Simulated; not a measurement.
# Simulated STM of Au(100)-c(2x2)-Cl, top site, part 3 of 3

What would an STM show on Au(100)-c(2x2)-Cl, top site at several biases?

Plane-wave DFT, PBE, built-in PAW (the session's first sound run).

So far, work function, upper face (eV): step 2 (relaxing the slab) 7.07; step 3 (images and spectra) 7.02.

### Step 4. A changed input

Level of this step: plane-wave DFT, PBE, built-in PAW; Tersoff-Hamann images.

A run with a changed input: it repeats the earlier run that gave the images with kpoints.mp_grid.grid from [14, 14, 1] to [4, 4, 1]; its output block differs too.

Contents of input.yaml:

```yaml
crystal:
  lattice:
    - [4.08, 0.0, 0.0]
    - [0.0, 4.08, 0.0]
    - [0.0, 0.0, 25.5471332885]
  atoms:
    - { symbol: Au, position: [0.0, 0.5, 0.3327183486] }
    - { symbol: Au, position: [0.5, 0.0, 0.3327183486] }
    - { symbol: Au, position: [0.0, 0.0, 0.4125707523] }
    - { symbol: Au, position: [0.5, 0.5, 0.4125707523] }
    - { symbol: Au, position: [0.0, 0.5, 0.4968169261] }
    - { symbol: Au, position: [0.5, 0.0, 0.4968169261] }
    - { symbol: Au, position: [0.0, 0.0, 0.5800475272] }
    - { symbol: Au, position: [0.5, 0.5, 0.5793869896] }
    - { symbol: Cl, position: [0.0, 0.0, 0.6709623706] }
kpoints:
  mp_grid: { grid: [4, 4, 1] }
hamiltonian:
  xc: pbe
scf:
  occupations: { method: fermi_dirac, width: 0.05 }
  convergence: { dr2_threshold: 1.0e-09 }
  n_extra_bands: 20
efield:
  axis: 3
  dipole_correction: true
  ramp_position: 0.97
  ramp_width: 0.06
output:
  band_densities: [{ e_range: [-1.0, 0] }, { e_range: [0, 1.0] }]
  write_potential: true
  write_density: true
  volumetric_format: npy
```

Command:

```sh
$ dft run input.yaml --threads 4 --pin off --max-ram 6144MiB --backend cpu --events-out ev --progress --plain --runs-dir out
```

Numbers of over 12 decimals in the logs are rounded to 6 here.

The log of the run:

```text
[...]
Crystal: 9 atoms, lattice volume = 425.268 Å³
Basis set: ecut = 420 eV, 8341 PW (Γ)
Bands: 100, of which v1, the nominal top of the filled ones, is band 80 counted from 1 (79 counted from 0)
Symmetry: 8 space group operations
[...]
k-points: 6 of 16
[...]
SCF iter   1: F=—  HF=-106273.023596 eV  |F-HF|=—  |Δ(HF+E_count)|=         —  Δρ=3.72e-3  dr2=4.71e-1  ethr=1.77e-3  p=-0.188 e·Å  D=-8.02e-2 V/Å  ΔV_dip=2.05 eV  dr2_dipole=2.93e-3  V_vac-E_F(+/−)=6.81/4.76 eV  ⟨swp⟩=8.2  Hψ=2678  notcnv=0  defer=37
[...]
SCF iter  11: F=-106272.999782 eV  HF=-106272.999782 eV  |F-HF|=8.44e-10  |Δ(HF+E_count)|=   2.53e-9  Δρ=2.87e-7  dr2=9.70e-10  ethr=1.00e-12  p=-0.188 e·Å  D=-7.99e-2 V/Å  ΔV_dip=2.04 eV  dr2_dipole=1.77e-10  V_vac-E_F(+/−)=7.16/5.12 eV  ⟨swp⟩=16.8  Hψ=2596  notcnv=0
SCF 1 converged in 11 iterations: F = -106272.999782 eV  dr2 = 9.70e-10
[...]
SCF converged after 11 iterations
Free energy (F): -106272.999782 eV
[...]
Internal energy: -106272.970936 eV  (E = F + TS)
E sigma→0 (E₀):  -106272.985359 eV
Entropy (-TS):   -0.028846 eV (-3.205 meV/atom)
Fermi energy:    2.821425 eV
Dipole field:    D = -0.079851 V/Å  (p = -0.187664 e·Å, saw-weighted, corrected)
Work function:   Φ+ = 7.1611 eV   Φ− = 5.1212 eV
[...]
--- Band table (eV; the first three rows and the last of 6) ---
  k-point 0: bands = [... 76 lower, 1.8081, 2.0404, 2.0404, 3.3599, 5.3369, 5.3369, 5.6246, 7.5497, ... 16 higher]
  k-point 1: bands = [... 76 lower, 1.4839, 2.1401, 2.3758, 2.4479, 3.9156, 4.3780, 5.6832, 6.5807, ... 16 higher]
  k-point 2: bands = [... 76 lower, 1.1822, 1.9539, 2.1103, 2.1779, 3.1393, 3.8120, 5.3080, 6.1211, ... 16 higher]
  k-point 5: bands = [... 76 lower, 2.7951, 2.7951, 2.7952, 2.9487, 3.0565, 3.0578, 3.5881, 3.5881, ... 16 higher]
--- Band densities, each state counted as filled ---
  window                                       electrons  max residual (eV)  cut levels
  e_range: [-1, 0]                              5.375000             3.5e-6           0
  e_range: [0, 1]                               2.750000             9.1e-5           0
```

It took 8.3 s on 4 threads of Arm Neoverse V2, shared host; peak memory 1.1 GiB.

| quantity | this run | earlier run | difference |
| --- | --- | --- | --- |
| work function, upper face (eV) | 7.161 | 7.024 | 0.14 |
| work function, lower face (eV) | 5.121 | 5.033 | 0.088 |
| dipole along the normal (e·Å) | -0.1877 | -0.1832 | -0.0044 |
| decay constant at -1 V (Å⁻¹) | 1.567 | 1.568 | -9.5e-4 |
| corrugation at -1 V, setpoint from 3 Å (Å) | 0.7746 | 0.8850 | -0.11 |
| decay constant at +1 V (Å⁻¹) | 1.426 | 1.414 | 0.012 |
| corrugation at +1 V, setpoint from 3 Å (Å) | 1.116 | 1.210 | -0.094 |

What moves beyond 0.01 in its unit (for the dipole 0.5 % and 5e-5 e·Å, for corrugations under 0.1 Å a tenth of their size): work function, upper face (+0.137 eV), corrugation at -1 V, setpoint from 3 Å (-0.11 Å), corrugation at +1 V, setpoint from 3 Å (-0.0941 Å), work function, lower face (+0.0885 eV) and dipole along the normal (-0.00445 e·Å), among others.

The change shows in the results, which are not taken further.

### Step 5. Varying the input: efield.ramp_width = 0.15

Another changed input: it repeats the earlier run that gave the images with efield.ramp_width from 0.06 to 0.15; its output block differs too.

input.yaml: that of step 4 with these lines changed.

```diff
@@ -16,3 +16,3 @@
 kpoints:
-  mp_grid: { grid: [4, 4, 1] }
+  mp_grid: { grid: [14, 14, 1] }
 hamiltonian:
@@ -27,3 +27,3 @@
   ramp_position: 0.97
-  ramp_width: 0.06
+  ramp_width: 0.15
 output:
```

The log of the run:

```text
[...]
Crystal: 9 atoms, lattice volume = 425.268 Å³
Basis set: ecut = 420 eV, 8341 PW (Γ)
Bands: 100, of which v1, the nominal top of the filled ones, is band 80 counted from 1 (79 counted from 0)
Symmetry: 8 space group operations
[...]
k-points: 36 of 196
[...]
SCF iter   1: F=—  HF=-106272.995116 eV  |F-HF|=—  |Δ(HF+E_count)|=         —  Δρ=2.87e-3  dr2=3.35e-1  ethr=1.77e-3  p=-0.185 e·Å  D=-7.89e-2 V/Å  ΔV_dip=2.02 eV  dr2_dipole=7.38e-6  V_vac-E_F(+/−)=6.74/4.73 eV  ⟨swp⟩=8.2  Hψ=16470  notcnv=0  defer=263
[...]
SCF iter  10: F=-106272.976181 eV  HF=-106272.976181 eV  |F-HF|=1.05e-9  |Δ(HF+E_count)|=   2.74e-9  Δρ=1.87e-7  dr2=1.04e-10  ethr=1.00e-12  p=-0.183 e·Å  D=-7.80e-2 V/Å  ΔV_dip=1.99 eV  dr2_dipole=1.28e-12  V_vac-E_F(+/−)=7.02/5.03 eV  ⟨swp⟩=3.9  Hψ=8012  notcnv=0
SCF 1 converged in 10 iterations: F = -106272.976181 eV  dr2 = 1.04e-10
[...]
SCF converged after 10 iterations
Free energy (F): -106272.976181 eV
[...]
Internal energy: -106272.958408 eV  (E = F + TS)
E sigma→0 (E₀):  -106272.967294 eV
Entropy (-TS):   -0.017773 eV (-1.975 meV/atom)
Fermi energy:    2.824288 eV
Dipole field:    D = -0.077962 V/Å  (p = -0.183224 e·Å, saw-weighted, corrected)
Work function:   Φ+ = 7.0243 eV   Φ− = 5.0325 eV
[...]
--- Band table (eV; the first three rows and the last of 36) ---
  k-point 0: bands = [... 76 lower, 1.7901, 1.9305, 1.9305, 3.2854, 5.2795, 5.2795, 5.5555, 7.4994, ... 16 higher]
  k-point 1: bands = [... 76 lower, 1.6886, 1.8957, 1.9639, 3.4082, 4.7702, 5.4717, 5.6065, 6.6719, ... 16 higher]
  k-point 2: bands = [... 76 lower, 1.7153, 1.9131, 1.9969, 3.6828, 3.8035, 5.4176, 5.9007, 5.9767, ... 16 higher]
  k-point 35: bands = [... 76 lower, 2.7345, 2.7345, 2.7511, 2.9074, 3.0100, 3.0113, 3.5300, 3.5300, ... 16 higher]
--- Band densities, each state counted as filled ---
  window                                       electrons  max residual (eV)  cut levels
  e_range: [-1, 0]                              4.357143             2.6e-6           0
  e_range: [0, 1]                               2.714286             3.8e-4           0
```

The job ended after 62 s (4 threads; peak memory 2.1 GiB).

Tip height over the top atom over a1 and a2. Constant current at the density 1.768e-05 e/Å^3, sample bias -1 V.

Ten even steps from '0' (2.37 Å) to '9' (3.25 Å), each cell a mean:
```
999999988877665556677888999999
999999988776665556667788999999
999999888776655555667788899999
999988887766555455566778888999
888888877665544444556677888888
888887776655443334455667778888
777777666554333233345566677777
777766655443322222334455666777
666665554432211111223445556666
665555444322100000122344455556
555555443321100000112334455555
655555443322100000122334455555
666655544332211011223344555666
776666655443221112234455666667
777777665544332223344556677777
888877766655433333455666777888
888888777665544444556677788888
999988887766554445566778888999
999998887776655555667778889999
999999888776655555667788899999
999999988877665556677888999999
999999988877665556677888999999
```
Columns: a1 from 0 to 0.967; rows upwards: a2 from 0 to 0.967.

Tip height over the top atom over a1 and a2. Constant current at the density 1.186e-05 e/Å^3, sample bias +1 V.

Ten even steps from '0' (2.13 Å) to '9' (3.33 Å), each cell a mean:
```
999999988776655555667788999999
999999888776655555667788899999
999998887766555555566778889999
999988877766554445566777888999
888888777665544444556677788888
888877766655433333455666777888
777777665544332223344556677777
776666655443222122234455666667
666655544332211111223344555666
555555443322100000122334455555
555554443321100000112334445555
555554443321100000112334445555
666555544332110001123344555566
666666554433221112233445566666
777776665544332223344556667777
888777766554433333445566777788
888888776665444344456667788888
999888877766554445566777888899
999998887766555455566778889999
999999888776655555667788899999
999999988776655555667788999999
999999988776655555667788999999
```
Columns: a1 from 0 to 0.967; rows upwards: a2 from 0 to 0.967.

| quantity | this run | earlier run | difference |
| --- | --- | --- | --- |
| work function, upper face (eV) | 7.024 | 7.024 | 2.5e-5 |
| work function, lower face (eV) | 5.033 | 5.033 | -1.4e-4 |
| dipole along the normal (e·Å) | -0.1832 | -0.1832 | -7.5e-6 |
| decay constant at -1 V (Å⁻¹) | 1.568 | 1.568 | 2.1e-5 |
| corrugation at -1 V, setpoint from 3 Å (Å) | 0.8850 | 0.8850 | -9.0e-7 |
| decay constant at +1 V (Å⁻¹) | 1.414 | 1.414 | -9.6e-6 |
| corrugation at +1 V, setpoint from 3 Å (Å) | 1.210 | 1.210 | -1.6e-4 |

Nothing in the table moves by 0.01 in its unit (for the dipole 0.5 % and 5e-5 e·Å).

### Step 6. What came out

```json
{
 "work function": "7.02 eV",
 "filled states, sample bias -0.3 V, setpoint the mean density at 3 Å": "corrugation 1.3 Å, highest over Cl",
 "filled states, sample bias -0.3 V, setpoint the mean density at 4.5 Å": "corrugation 0.73 Å, highest over Cl",
 "filled states, sample bias -1 V, setpoint the mean density at 3 Å": "corrugation 0.89 Å, highest over Cl",
 "filled states, sample bias -1 V, setpoint the mean density at 4.5 Å": "corrugation 0.45 Å, highest over Cl",
 "filled states, sample bias -2 V, setpoint the mean density at 3 Å": "corrugation 0.70 Å, highest over Cl",
 "filled states, sample bias -2 V, setpoint the mean density at 4.5 Å": "corrugation 0.33 Å, highest over Cl",
 "empty states, sample bias +0.3 V, setpoint the mean density at 3 Å": "corrugation 1.5 Å, highest over Cl",
 "empty states, sample bias +0.3 V, setpoint the mean density at 4.5 Å": "corrugation 0.79 Å, highest over Cl",
 "empty states, sample bias +1 V, setpoint the mean density at 3 Å": "corrugation 1.2 Å, highest over Cl",
 "empty states, sample bias +1 V, setpoint the mean density at 4.5 Å": "corrugation 0.49 Å, highest over Cl",
 "empty states, sample bias +2 V, setpoint the mean density at 3 Å": "corrugation 1.2 Å, highest over Cl",
 "empty states, sample bias +2 V, setpoint the mean density at 4.5 Å": "corrugation 0.49 Å, highest over Cl"
}
```

**Reading.** The bright spots lie over Cl in the filled states and over Cl in the empty states, with corrugations from 0.33 to 1.5 Å. Between 3 and 5 Å the density falls as exp(−2κz) with κ from 1.36 to 1.59 Å⁻¹, so the current drops by a factor of 15 to 24 per ångström. The Tersoff-Hamann model takes an s-wave tip and leaves out forces between tip and sample. The in-plane cell was held at the value typed in, not relaxed. Spin-orbit coupling is left out, which matters for the bands of elements this heavy.

[Logs are printed without paths, hosts, clocks, repeated set-up lines and the standing remarks that a program may print on its own settings, such as how far it seeks lower states.]

[Hosts, paths, dates, database ids (printed as entryN), source tags and the programs' standing remarks are cut or masked in the printed files.]
